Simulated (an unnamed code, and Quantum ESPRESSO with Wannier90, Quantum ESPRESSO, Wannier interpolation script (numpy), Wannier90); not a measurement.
**Do two codes agree on the Hall response of 2H PtSeTe monolayer?**

The same cell of 2H PtSeTe monolayer goes through two programs. Which numbers are robust?

Main program and level: unnamed code, and Quantum ESPRESSO with Wannier90; PBE, plane waves, spinors with spin–orbit coupling; Wannier interpolation.

Most raw output is cut from this account.

## Step 1: The structure

The cell holds 3 atoms: 1 Pt, 1 Se and 1 Te. Its edges and angles: a = 3.376 Å, b = 3.376 Å, c = 16.430 Å, α = 90.0°, β = 90.0°, γ = 120.0°. own sheet built from covalent radii, 13 A of vacuum; start for a relaxation. Vacuum lies along c.

 

## Step 2: Coarse relaxation

The built sheet is only a guess, so atoms and in-plane cell are relaxed first, cheaply: no spin–orbit coupling and a coarse mesh. The height of the cell is held.

input.yaml reads:

```yaml
crystal:
  lattice:
    - [3.3761, 0.0, 0.0]
    - [-1.68805, 2.923788, 0.0]
    - [0.0, 0.0, 16.43]
  atoms:
    - { symbol: Pt, position: [0.0, 0.0, 0.50542513] }
    - { symbol: Se, position: [0.33333333, 0.66666667, 0.60155846] }
    - { symbol: Te, position: [0.33333333, 0.66666667, 0.39301641] }
kpoints:
  mp_grid: { grid: [6, 6, 1] }
scf:
  occupations: { method: fermi_dirac, width: 0.05 }
  max_iter: 100
  lower_state_search: "off"
hamiltonian:
  xc: pbe
  pseudopotentials: { kind: paw, paw: { folder: soft_1 } }
relax:
  adjacent_minimum: "off"
  f_tol: 0.05
  max_steps: 40
  cell: { fix: [c, alpha, beta] }
```

Launch:

```sh
dft run input.yaml --threads 4 --pin off --max-ram 10240MiB --backend cpu --events-out ev --progress --plain --runs-dir out
```

It took 11 s on 4 threads of Intel Xeon Platinum 8259CL at 2.50GHz (Skylake/Cascade Lake), shared host; peak memory 0.56 GiB.

Relaxation path:

| step | energy less that of the first step (eV) | largest force component (eV/Å) | pressure (GPa) | volume (Å³) |
| --- | --- | --- | --- | --- |
| 1 | 0.0000 | 0.7177 | 4.43 | 162.18 |
| 2 | -0.2717 | 0.7870 | -0.49 | 178.78 |
| 3 | -0.4227 | 0.3442 | 0.00 | 191.22 |
| 4 | -0.4514 | 0.3111 | 0.22 | 198.88 |
| 5 | -0.4579 | 0.1945 | 0.10 | 200.50 |
| 6 | -0.4620 | 0.0104 | -0.06 | 200.68 |
| 7 | -0.4621 | 0.0013 | -0.01 | 200.20 |
| 8* | -0.4708 | 0.0043 | 0.06 | 200.20 |
| 9 | -0.4712 | 0.0158 | 0.04 | 201.63 |
| 10* | -0.4713 | 0.0157 | 0.04 | 201.63 |

Relaxation steps marked * repeat the geometry before them on a plane-wave basis chosen anew for their cell, so energy and pressure can jump there.

Forces are held to the 6 operations that the run works with; a distortion that breaks them can't arise in this run.

| cell as run | before | after | change |
| --- | --- | --- | --- |
| a (Å) | 3.376 | 3.764 | +11.5 % |
| b (Å) | 3.376 | 3.764 | +11.5 % |

The atoms that moved most (Å, along periodic axes as changes of fractional coordinates times the final cell, across vacuum about the mean position):

```csv
atom,dx,dy,dz,length
Te3,0.000,0.000,0.223,0.223
Se2,0.000,0.000,-0.173,0.173
Pt1,0.000,0.000,-0.050,0.050
```

Final coordinates:

```
Pt Se Te
1.0
     3.76439    0.00000    0.00000
    -1.88220    3.26006    0.00000
     0.00000    0.00000   16.43000
Pt Se Te
1 1 1
Cartesian
  0.0000 0.0000 8.2544
  0.0000 2.1734 9.7105
  0.0000 2.1734 6.6801
```

## Step 3: Relaxation

A finer mesh and a tighter force limit finish the relaxation; a new start also renews the basis for the changed cell.

input.yaml, the sections that differ from step 2:

```yaml
crystal:
  lattice:
    - [3.7643931276, 0.0, 0.0]
    - [-1.8821965638, 3.2600600783, 0.0]
    - [0.0, 0.0, 16.43]
  atoms:
    - { symbol: Pt, position: [0.0, 0.0, 0.5023978893] }
    - { symbol: Se, position: [0.3333333333, 0.6666666667, 0.5910202964] }
    - { symbol: Te, position: [0.3333333333, 0.6666666667, 0.4065818143] }
kpoints:
  mp_grid: { grid: [7, 7, 1] }
relax:
  adjacent_minimum: "off"
  f_tol: 0.01
  max_steps: 60
  cell: { fix: [c, alpha, beta] }
# scf, hamiltonian: as in step 2
```

The job ended after 7.6 s (4 threads; peak memory 0.57 GiB; 26 s of CPU time).

The steps of the relaxation:

| step | energy less that of the first step (eV) | largest force component (eV/Å) | pressure (GPa) | volume (Å³) |
| --- | --- | --- | --- | --- |
| 1 | 0.0000 | 0.1345 | 0.00 | 201.63 |
| 2 | -0.0023 | 0.1499 | 0.33 | 204.00 |
| 3 | -0.0043 | 0.0464 | -0.04 | 205.79 |
| 4 | -0.0046 | 0.0123 | 0.01 | 205.57 |
| 5 | -0.0046 | 0.0002 | 0.00 | 205.64 |
| 6* | -0.0049 | 0.0004 | 0.00 | 205.64 |

Relaxation steps marked * repeat the geometry before them on a plane-wave basis chosen anew for their cell, so energy and pressure can jump there.

The run keeps the 6 symmetry operations that it works with, so distortions that break them were not tested.

```csv
cell as run,before,after,change
a (Å),3.764,3.802,+1.0 %
b (Å),3.764,3.802,+1.0 %
```

The atoms that moved most (Å, along periodic axes as changes of fractional coordinates times the final cell, across vacuum about the mean position):

| atom | dx | dy | dz | length |
| --- | --- | --- | --- | --- |
| Te3 | 0.000 | 0.000 | 0.038 | 0.038 |
| Se2 | 0.000 | 0.000 | -0.021 | 0.021 |
| Pt1 | 0.000 | 0.000 | -0.017 | 0.017 |

The relaxed structure:

```cif
data_structure
_symmetry_space_group_name_H-M 'P 1'
_symmetry_Int_Tables_number 1
_cell_length_a 3.8017
_cell_length_b 3.8017
_cell_length_c 16.4300
_cell_angle_alpha 90.000
_cell_angle_beta 90.000
_cell_angle_gamma 120.000
_cell_volume 205.64
loop_
_atom_site_label
_atom_site_type_symbol
_atom_site_fract_x
_atom_site_fract_y
_atom_site_fract_z
_atom_site_occupancy
Pt1 Pt 0.00000 0.00000 0.50136 1
Se2 Se 0.33333 0.66667 0.58976 1
Te3 Te 0.33333 0.66667 0.40888 1
```

The relaxations use PAW potentials, the runs below norm-conserving ones.

## Step 4: The state with spin–orbit coupling, the unnamed code

Without spin–orbit coupling the spin Hall conductivity of a non-magnetic crystal vanishes, so the run uses two-component states. It also sets the energy scale for the windows of the Wannier step. A path through the zone is solved too, as a test for the model.

input.yaml reads:

```yaml
crystal:
  lattice:
    - [3.8016557469, 0.0, 0.0]
    - [-1.9008278735, 3.2923304533, 0.0]
    - [0.0, 0.0, 16.43]
  atoms:
    - { symbol: Pt, position: [0.0, 0.0, 0.5013641917] }
    - { symbol: Se, position: [0.3333333333, 0.6666666667, 0.5897606281] }
    - { symbol: Te, position: [0.3333333333, 0.6666666667, 0.4088751801] }
kpoints:
  mp_grid: { grid: [6, 6, 1] }
  band_path:
    path:
      - [0.0, 0.0, 0.0]
      - [0.5, 0.0, 0.0]
      - [0.3333333333, 0.3333333333, 0.0]
      - [0.0, 0.0, 0.0]
    npoints: 15
scf:
  occupations: { method: fermi_dirac, width: 0.05 }
  n_extra_bands: 8
  max_iter: 120
  lower_state_search: "off"
hamiltonian:
  xc: pbe
  pseudopotentials: { kind: nc_fr }
magnetization:
  noncollinear: true
  spin_orbit: true
basis:
  ecutwfc: 940.0
output:
  write_bands: true
  eigenvalues: true
checkpoint:
  write: ck
```

Run time: 59 s. Hardware: 4 threads; peak memory 2.9 GiB.

Numbers from this step:

```
Fermi energy : 1.622 eV
```

The run, held to time reversal, converged; its Fermi energy lies at 1.62 eV on this program's zero.

The cutoff lies under the one recommended for these potentials, to save time; total energies need not be converged at it.

## Step 5: Topological invariants

The run restarts from the converged density, follows the filled states over planes of the zone, and reads parities where the symmetry of the state allows it.

input.yaml, the sections that differ from step 4:

```yaml
kpoints:
  mp_grid: { grid: [6, 6, 1] }
checkpoint:
  read: ck
output:
  topological_invariants: true
# crystal, scf, hamiltonian, magnetization, basis: as in step 4
```

Wall time 74 s (4 threads); peak memory 4.7 GiB; 4.3 min of CPU time.

Planes of the zone:

```csv
normal,place,result
b3,centre,bands touch or are unresolved
```

The lowest 50 bands and the next ones touch, or come too close for this mesh to tell, so no index of the whole zone is read.

## Step 6: The Wannier set

The dense sums are done on a tight-binding model made from this coarse mesh. The frozen window covers the Fermi energy, where the model has to be best; the outer window reaches high to give the trial orbitals states to project on.

Trial orbitals: Pt 6s, Pt 5d, Se 4s, Se 4p, Te 5s and Te 5p (28 spinor functions). The windows are counted from the Fermi energy of the run before: outer to 10.0 eV above it, frozen to 2.0 eV.

Edit input.yaml of step 5 so:

```diff
@@ -26,3 +26,14 @@
   read: ck
+  post_process_only: true
 output:
-  topological_invariants: true
+  wannier:
+    kmesh: [4, 4, 1]
+    projections:
+      - { species: Pt, l: s, shell: 6 }
+      - { species: Pt, l: d, shell: 5 }
+      - { species: Se, l: s, shell: 4 }
+      - { species: Se, l: p, shell: 4 }
+      - { species: Te, l: s, shell: 5 }
+      - { species: Te, l: p, shell: 5 }
+    seedname: w
+    disentanglement: { window: [-12.95, 11.62], frozen_window: [-12.95, 3.66] }
```

Wall time 77 s (4 threads); peak memory 2.8 GiB.

The run warns that some states missed the solver's threshold; the test on the path below shows whether that reached the model.

The run wrote the overlaps, projections and energies for the next step.

## Step 7: Sums over the zone

Now the model is summed over the zone. Several meshes show the convergence; the finer ones use the symmetry of the state to skip equivalent points.

A script picks the subspace from the projections, lowers the spread by a short descent, and takes spin and orbital operators from the orthonormalised projections. Pairs of states closer than 0.02 eV are damped in the spin and orbital sums (the key broadening serves the optics alone). Meshes are rounded to multiples of the Wannier mesh, and the results are averaged over the point group, which imposes its zeros and equalities. The tops of the windows are set anew from the energies on the Wannier mesh. The cell holds 16.4 Å along the normal, vacuum included. Logs give S/cm of that cell; tables and results give the sheet's conductance, and components with a current or field along the normal have no meaning.

berry.in reads:

```
seed = w
model = projections
fermi_energy = 1.62175
temperature = 100
threads = 4
electrons = 22
meshes = 48 48 1  108 108 1  160 160 1
reduce_mesh = true
outer_window = -12.95 11.56
frozen_window = -12.95 3.91
subspace_iterations = 15
spread_steps = 150
start = atomic
broadening = 0.1
plane = -0.5 -0.5 -0.0  1 0 0  0 1 0
plane_points = 61
node_window = 0.2
node_mesh = 14
bands_file = bands.tsv
path = 0 0 0  0.5 -0 0  0.33333333 0.33333333 0  0 0 0
check_window = 1.5
```

Launch:

```sh
python berry.py berry.in
```

It took 10 s on 4 threads; peak memory 0.13 GiB; 22 s of CPU time.

Counting electrons on the dense mesh moves the Fermi energy by +60 meV from the typed one; the mesh and smearing of the self-consistent run and the miss of the model all enter. All sums of the script use the moved value.

The model follows the run's bands within 1.5 eV of the Fermi energy to 29 meV r.m.s. and 115 meV at worst, inside the 50 and 400 meV that were set as limits.

On the meshes from coarse to fine the spin Hall component z:xy at 100 K reads 0.273, 0.014 and 0.061 (hbar/e) e²/h. The value is small, and the last step changes it by about 0.05.

T = 100 K, mesh [160, 160, 1]. The spin Hall conductivity, z:xy by shift of the Fermi energy, zero at the neutral filling:

```csv
shift of the Fermi energy (eV),"spin Hall conductivity, z:xy ((hbar/e) e²/h)"
-1.50,0.39
-1.40,0.332
-1.30,0.235
-1.20,0.216
-1.10,0.206
-1.00,0.185
-0.90,0.218
-0.80,0.322
-0.65,0.161
-0.55,0.12
-0.45,0.165
-0.35,0.265
-0.25,0.462
-0.15,0.877
-0.05,0.338
0.00,0.061
0.05,0.331
0.15,0.816
0.25,0.871
0.35,0.651
0.45,0.837
0.55,0.979
0.65,1.08
0.80,1.47
0.90,2.03
1.00,2.69
1.10,2.10
1.20,0.452
1.30,-0.018
1.40,-0.041
1.50,-0.041
```

## Step 8: Self-consistent run, Quantum ESPRESSO

The second program starts from the same cell.

scf.in reads:

```
&control
  calculation = 'scf', prefix = 'w', outdir = './tmp', pseudo_dir = './pseudo'
/
&system
  ibrav = 0, nat = 3, ntyp = 3
  ecutwfc = 73
  occupations = 'smearing', smearing = 'fd', degauss = 0.003675
  nbnd = 59
  noncolin = .true., lspinorb = .true.
/
&electrons
  conv_thr = 1e-09, mixing_beta = 0.4, mixing_mode = 'plain', electron_maxstep = 100
/
CELL_PARAMETERS angstrom
 3.80165575 0.00000000 0.00000000
 -1.90082787 3.29233045 0.00000000
 0.00000000 0.00000000 16.43000000
ATOMIC_SPECIES
 Pt 1.0 Pt.upf
 Se 1.0 Se.upf
 Te 1.0 Te.upf
ATOMIC_POSITIONS crystal
 Pt -0.00000000 -0.00000000 0.50136419
 Se 0.33333333 0.66666667 0.58976063
 Te 0.33333333 0.66666667 0.40887518
K_POINTS automatic
 6 6 1 0 0 0
```

Launch:

```sh
OMP_NUM_THREADS=1 mpirun -n 4 pw.x -nk 4 -in scf.in > scf.out
```

This step gave:

```
Fermi energy : 1.619 eV
```

The run, held to time reversal, converged; its Fermi energy lies at 1.62 eV on this program's zero.

## Step 9: Non-self-consistent run

This interface needs every point of a uniform mesh, without symmetry, and many empty states for the outer window.

nscf.in reads:

```
&control
  calculation = 'nscf', prefix = 'w', outdir = './tmp', pseudo_dir = './pseudo', verbosity = 'low'
/
&system
  ibrav = 0, nat = 3, ntyp = 3
  ecutwfc = 73
  occupations = 'smearing', smearing = 'fd', degauss = 0.003675
  nbnd = 122
  noncolin = .true., lspinorb = .true.
  nosym = .true., noinv = .true.
/
&electrons
  conv_thr = 1e-09, mixing_beta = 0.4, mixing_mode = 'plain', electron_maxstep = 100, diago_full_acc = .true.
/
CELL_PARAMETERS angstrom
 3.80165575 0.00000000 0.00000000
 -1.90082787 3.29233045 0.00000000
 0.00000000 0.00000000 16.43000000
ATOMIC_SPECIES
 Pt 1.0 Pt.upf
 Se 1.0 Se.upf
 Te 1.0 Te.upf
ATOMIC_POSITIONS crystal
 Pt -0.00000000 -0.00000000 0.50136419
 Se 0.33333333 0.66666667 0.58976063
 Te 0.33333333 0.66666667 0.40887518
K_POINTS crystal
16
 0.0000000000 0.0000000000 0.0000000000 0.06250000
 0.0000000000 0.2500000000 0.0000000000 0.06250000
 0.0000000000 0.5000000000 0.0000000000 0.06250000
 ... (the rest of the uniform mesh)
```

Launch:

```sh
OMP_NUM_THREADS=1 mpirun -n 4 pw.x -nk 4 -in nscf.in > nscf.out
```

## Step 10: The interface to Wannier90

Overlaps between neighbouring points give spreads and the position operator; the spin matrices serve the spin current.

pw2wan.in reads:

```
&inputpp
  outdir = './tmp', prefix = 'w', seedname = 'w'
  write_mmn = .true., write_amn = .true., write_spn = .true., spn_formatted = .true.
/
```

Launch:

```sh
OMP_NUM_THREADS=1 mpirun -n 4 pw2wannier90.x -in pw2wan.in > pw2wannier90.out
```

(Part 1 of 2 ends here.)

[Logs and program files are shortened in this print: banners, set-up blocks, solver, clock and traceback lines can be left out without a mark of their own.]

[Logs are printed without paths, hosts, clocks, repeated set-up lines and the standing remarks that a program may print on its own settings, such as how far it seeks lower states.]

[Hosts, paths, dates, database ids (printed as entryN), source tags and the programs' standing remarks are cut or masked in the printed files.]

[Where a cell is said to come from a database of computed structures, the database is the Materials Project.]

[Lattice constants of own cells that a recipe calls measured were typed without a cited source.]

[This study's Quantum ESPRESSO runs used version 7.5.]
